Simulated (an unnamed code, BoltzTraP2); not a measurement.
# Band extrema and thermoelectric coefficients of CsKH2 (invented, alpha-NaFeO2 type), part 2 of 4

How do electrons and holes move in CsKH2 (invented, alpha-NaFeO2 type)? Find the band edges, their curvature and the transport coefficients against doping.

unnamed code; DFT LDA, scalar-relativistic, plane waves, PAW.

So far, gap on the ground-state mesh (eV): step 2 (a first look on a coarse mesh) 2.06; step 3 (relaxing cell and atoms, k-mesh 9×9×9, smearing width 0.02 eV) 2.08. The relaxed cell has a = 4.049, c = 20.425 Å (conventional setting).

## 4. Tighter thresholds

The runs that follow take small differences, which need a base closer to rest than an ordinary relaxation gives.

input.yaml

```yaml
crystal:
  lattice:
    - [2.0244547693, 1.168819506, 6.8083263381]
    - [-2.0244547693, 1.168819506, 6.8083263381]
    - [0.0, -2.3376390121, 6.8083263381]
  atoms:
    - { symbol: K, position: [1.0, 0.0, 0.0] }
    - { symbol: Cs, position: [0.5, 0.5, 0.5] }
    - { symbol: H, position: [0.25934411, 0.25934411, 0.25934411] }
    - { symbol: H, position: [0.74065589, 0.74065589, 0.74065589] }
kpoints:
  mp_grid: { grid: [9, 9, 9] }
hamiltonian:
  xc: lda
scf:
  occupations: { method: fixed }
output:
  forces: true
  stress: true
  eigenvalues: true
relax:
  adjacent_minimum: "off"
  f_tol: 0.001
  max_steps: 60
  cell: { stress_tol: 0.01 }
```

Started as:

```
dft run input.yaml --threads 2 --pin off --max-ram 5120MiB --backend cpu --events-out ev --progress --plain --runs-dir out
```

Numbers of over 12 decimals in the logs are rounded to 6 here.

The log of the run:

```text
[...]
Crystal: 4 atoms, lattice volume = 96.660 Å³
Basis set: ecut = 420 eV, 1895 PW (Γ), FFT grids on a1−a3, a2−a3, a3
Bands: 14, of which v1, the nominal top of the filled ones, is band 10 counted from 1 (9 counted from 0)
Symmetry: 12 space group operations
[...]
k-points: 85 of 729
[...]
--- Relaxed structure (2 steps of the walk, 2 accepted, 1 SCFs on fresh bases) ---
[...]
cell:  # Å, volume = 96.6242 Å³
    - [2.024051, 1.168586, 6.808514]
    - [-2.024051, 1.168586, 6.808514]
    - [0, -2.337172, 6.808514]
  atoms:
    - { symbol: K, position: [1.0, -1.1102230246251565e-16, 0.0] }
    - { symbol: Cs, position: [0.5, 0.5, 0.500000] }
    - { symbol: H, position: [0.259343, 0.259343, 0.259343] }
    - { symbol: H, position: [0.740657, 0.740657, 0.740657] }
[key lines of the parts left out:]
SCF converged after 6 iterations
Free energy (F): -7033.226852 eV
Fermi energy:    3.487601 eV
P = ⅓ Tr σ = -0.0022 GPa (-0.022 kbar)
```

Elapsed: 8.5 s, on 2 threads of Arm Neoverse V2, shared host; peak memory 0.42 GiB; 17 s of CPU time.

Little changed from the start: no atom moved by 0.005 Å and no cell edge by 0.1 %.

Numbers from this step:

- pressure: -0.002219 GPa
- volume per atom: 24.16 Å³
- gap on the ground-state mesh: 2.078 eV

## 5. Bands over the whole zone

A mesh of 18×18×18 points at fixed density shows where the extrema lie and feeds the interpolation.

input.yaml

```yaml
crystal:
  lattice:
    - [2.0240506638, 1.1685861956, 6.8085142384]
    - [-2.0240506638, 1.1685861956, 6.8085142384]
    - [0.0, -2.3371723912, 6.8085142384]
  atoms:
    - { symbol: K, position: [1.0, 0.0, 0.0] }
    - { symbol: Cs, position: [0.5, 0.5, 0.5] }
    - { symbol: H, position: [0.2593434928, 0.2593434928, 0.2593434928] }
    - { symbol: H, position: [0.7406565072, 0.7406565072, 0.7406565072] }
kpoints:
  mp_grid: { grid: [9, 9, 9] }
  band_path:
    path:
      - [[0.0, 0.0, 0.0], [0.5, 0.5, 0.5], [0.81369405, 0.18630595, 0.5]]
      - [[0.5, -0.18630595, 0.18630595], [0.5, 0.0, 0.0], [0.0, 0.0, 0.0], [0.34315297, -0.34315297, 0.0]]
      - [[0.65684703, 0.0, 0.34315297], [0.5, 0.0, 0.5], [0.0, 0.0, 0.0]]
    npoints: 8
hamiltonian:
  xc: lda
scf:
  occupations: { method: gaussian, width: 0.01 }
  n_extra_bands: 10
output:
  eigenvalues: true
  boltztrap: { nscf_kmesh: [18, 18, 18] }
checkpoint:
  read: start.run
  write: ck
  compress: false
  write_wavefunctions: false
  write_every: 100000
```

The log of the run:

```text
[...]
Crystal: 4 atoms, lattice volume = 96.624 Å³
Basis set: ecut = 420 eV, 1895 PW (Γ), FFT grids on a1−a3, a2−a3, a3
Bands: 20, of which v1, the nominal top of the filled ones, is band 10 counted from 1 (9 counted from 0)
Symmetry: 12 space group operations
[...]
k-points: 85 of 729
[...]
SCF iter   3: F=-7033.226852 eV  HF=-7033.226852 eV  |F-HF|=1.07e-10  |Δ(HF+E_count)|=  1.86e-10  Δρ=3.87e-7  dr2=1.30e-10  ethr=2.86e-12  ⟨swp⟩=1.0  Hψ=3844  notcnv=0
SCF 1 converged in 3 iterations: F = -7033.226852 eV  dr2 = 1.30e-10
[...]
NSCF: frozen V_eff on 59 k-points
[...]
SCF converged after 3 iterations
Free energy (F): -7033.226852 eV
[...]
Internal energy: -7033.226852 eV  (E = F + TS)
E sigma→0 (E₀):  -7033.226852 eV
Fermi energy:    4.526760 eV
[...]
--- Band table (eV; the first three rows and the last of 85) ---
  k-point 0: bands = [... 6 lower, -4.1805, -4.1805, 1.1268, 3.4876, 5.5835, 8.6220, 8.6220, 9.4661, ... 6 higher]
  k-point 1: bands = [... 6 lower, -4.3868, -4.2207, 1.3350, 3.3512, 5.8988, 8.2150, 8.8821, 9.5275, ... 6 higher]
  k-point 2: bands = [... 6 lower, -4.8213, -4.3198, 1.8240, 3.0807, 6.4793, 7.7358, 8.5603, 9.1648, ... 6 higher]
  k-point 84: bands = [... 6 lower, -4.3832, -4.2214, 2.1763, 2.3511, 6.8206, 7.9479, 8.3035, 9.0535, ... 6 higher]
```

The job ended after 16 s (2 threads; peak memory 0.71 GiB; 32 s of CPU time).

Electronic bands along the path, in eV, zero at the Fermi level of the run; v1 is the highest filled band, c1 the lowest empty one:

```
     point     v2     v1    c1    c2    c3    c4
         Γ  -3.40  -1.04  1.06  4.09  4.09  4.94
   halfway  -3.10  -1.51  1.52  4.17  4.17  4.41
         T  -2.37  -2.35  2.08  3.74  4.25  4.25
   halfway  -2.17  -1.78  2.49  3.05  3.31  3.41
        H2  -1.78  -1.66  2.32  2.68  3.29  3.95
jump to H0  -1.78  -1.66  2.32  2.68  3.29  3.95
   halfway  -1.95  -1.52  2.17  2.82  2.98  3.96
         L  -2.14  -1.46  1.49  2.90  3.08  4.57
   halfway  -2.57  -1.51  2.01  3.16  3.87  4.48
         Γ  -3.40  -1.04  1.06  4.09  4.09  4.94
   halfway  -2.29  -1.68  2.71  2.80  3.22  4.38
        S0  -1.75  -1.67  2.35  2.70  3.23  4.01
jump to S2  -1.75  -1.67  2.35  2.70  3.23  4.01
   halfway  -2.16  -1.35  1.43  2.70  3.96  4.30
         F  -2.36  -1.19  0.94  2.53  4.17  4.54
   halfway  -2.42  -1.73  2.15  3.02  3.78  4.97
         Γ  -3.40  -1.04  1.06  4.09  4.09  4.94
```

The electronic bands as a text plot (rows in eV, shown from -3.4 to 5.8 only; labels by their first letter):

```
    5.6 | ++++   +   +    +++    ++++      +               ++++
    5.2 |+    ++ ++   ++++ + ++++++++++++++ +    ++        ++++++
    4.9 |+      +  +++  +++        +++++++++ ++++++      ++++++++
    4.5 | ++  +++            ++++ +++    ++++      ++++++++   +
    4.1 |+++++++       ++++++    +   ++++  + +++++++++++++   + ++
    3.7 |    +++++   ++         +++ +   +          +      +++ +
    3.3 |       +++++ +++     ++  ++     ++ ++++ ++          +
    2.9 |        ++++    +++++++++         ++   +  +     ++++
    2.6 |       + +  +++++                  ++++ ++ +++++
    2.2 |    +++   +++++  +       +        +   ++++        ++
    1.8 |   +              ++   ++ +               +      +  +
    1.4 | ++                 +++    +    ++         ++   +    +
    1.0 |+                           ++++             +++      ++
    0.6 |
    0.2 |
   -0.1 |
   -0.5 |
   -0.9 |*                           ***                        *
   -1.3 | *                 **     **   ****        *****     **
   -1.7 |  *      **********  *****         ********     * ***
   -2.1 |   *   *******   *******            **    ***   **
   -2.4 |    ****                **         *         ***  **
   -2.8 |   *                      *       *                 *
   -3.2 |***                        *******                   ***
         Γ   T        H|H    L         Γ         S|S   F        Γ
```

The path shows an indirect gap of 1.98 eV (valence top at Γ, conduction bottom at F). The least direct gap is 2.10 eV.

## 6. Curvature at the band edges

The curvature is taken from levels at small steps around each extremum, in 13 directions and at two step lengths.

input.yaml, the sections that differ from step 5:

```yaml
kpoints:
  mp_grid: { grid: [9, 9, 9] }
output:
  eigenvalues: true
  eigenstates:
    kpoints:
      - [0.0, -0.5, -0.5]
      - [0.002577101, -0.502577101, -0.5]
      - [0.00148789, -0.49851211, -0.50297578]
      - [0.00866887, -0.49133113, -0.49133113]
      - [0.002874383, -0.500770189, -0.502104194]
      - [0.000770189, -0.502874383, -0.497895806]
      - [0.007952102, -0.495692469, -0.493870184]
      - [-0.004307531, -0.507952102, -0.506129816]
      [... 204 more points cut here ...]
# crystal, hamiltonian, scf, checkpoint: as in step 5
```

The log of the run:

```text
[...]
Crystal: 4 atoms, lattice volume = 96.624 Å³
Basis set: ecut = 420 eV, 1895 PW (Γ), FFT grids on a1−a3, a2−a3, a3
Bands: 20, of which v1, the nominal top of the filled ones, is band 10 counted from 1 (9 counted from 0)
Symmetry: 12 space group operations
[...]
k-points: 85 of 729
[...]
SCF iter   3: F=-7033.226852 eV  HF=-7033.226852 eV  |F-HF|=1.07e-10  |Δ(HF+E_count)|=  1.86e-10  Δρ=3.87e-7  dr2=1.30e-10  ethr=2.86e-12  ⟨swp⟩=1.0  Hψ=3844  notcnv=0
SCF 1 converged in 3 iterations: F = -7033.226852 eV  dr2 = 1.30e-10
[...]
SCF converged after 3 iterations
Free energy (F): -7033.226852 eV
[...]
Internal energy: -7033.226852 eV  (E = F + TS)
E sigma→0 (E₀):  -7033.226852 eV
Fermi energy:    4.526760 eV
[...]
--- Band table (eV; the first three rows and the last of 85) ---
  k-point 0: bands = [... 6 lower, -4.1805, -4.1805, 1.1268, 3.4876, 5.5835, 8.6220, 8.6220, 9.4661, ... 6 higher]
  k-point 1: bands = [... 6 lower, -4.3868, -4.2207, 1.3350, 3.3512, 5.8988, 8.2150, 8.8821, 9.5275, ... 6 higher]
  k-point 2: bands = [... 6 lower, -4.8213, -4.3198, 1.8240, 3.0807, 6.4793, 7.7358, 8.5603, 9.1648, ... 6 higher]
  k-point 84: bands = [... 6 lower, -4.3832, -4.2214, 2.1763, 2.3511, 6.8206, 7.9479, 8.3035, 9.0535, ... 6 higher]
```

Wall time 8.2 s (2 threads); peak memory 0.46 GiB.

Numbers from this step:

```yaml
gap: 1.981 eV
least_direct_gap_at_the_extrema: 2.096 eV
```

Principal masses from central differences at 0.008 and 0.03 1/Å; none where several bands meet, where no mass tensor could be fitted or where the gap at the point is too small for a parabola. Band extrema:

```
      band  point  k1    k2    k3  valleys in the zone  degeneracy  E - E_VBM (eV)  direct gap there (eV)  m1 (m_e)  m2 (m_e)  m3 (m_e)  DOS mass of one valley (m_e)  conductivity mass (m_e)  non-parabolicity (1/eV)
conduction      F   0  -0.5  -0.5                    3           1           1.981                   2.13     0.365     0.425     0.791                         0.497                    0.472                        -
conduction      Γ   0     0     0                    1           1           2.096                  2.096     0.346     0.459     0.459                         0.418                    0.414                        -
   valence      Γ   0     0     0                    1           1               0                  2.096     0.352      1.08      1.08                         0.742                    0.639                        -
   valence      F   0  -0.5  -0.5                    3           1         -0.1492                   2.13     0.394      1.31      2.86                          1.14                    0.822                        -
```

Cartesian directions of the cell. Directional masses, by row:

```
      band  point  branch from the edge  offset from the edge (eV)  m along 100 (m_e)  m along 010 (m_e)  m along 001 (m_e)  m along 110 (m_e)  m along 101 (m_e)  m along 011 (m_e)  m along 111 (m_e)
conduction      F                     1                          0              0.393              0.414              0.715              0.386              0.623               0.59              0.553
conduction      Γ                     1                          0              0.459              0.459              0.346              0.459              0.394              0.394              0.414
   valence      Γ                     1                          0               1.08               1.08              0.352               1.08               0.53               0.53              0.642
   valence      F                     1                          0              0.555              0.904               1.33              0.485               1.85               1.98               1.18
```

The band alignment (eV, zero at the valence-band maximum):

```
              energy (eV)
conduction F         1.98
conduction Γ         2.10
   valence Γ         0.00
   valence F        -0.15
```

The refined gap is 1.981 eV, 97 meV under the value on the ground-state mesh, which misses an extremum. Spin–orbit coupling is left out, and with these heavy atoms it can move the edges and change the masses.

(Part 2 of 4 ends here.)

[Launcher and loader lines and one remark on files are left out of these logs.]

[Logs are printed without paths, hosts, clocks, repeated set-up lines and the standing remarks that a program may print on its own settings, such as how far it seeks lower states.]

[Hosts, paths, dates, database ids (printed as entryN), source tags and the programs' standing remarks are cut or masked in the printed files.]
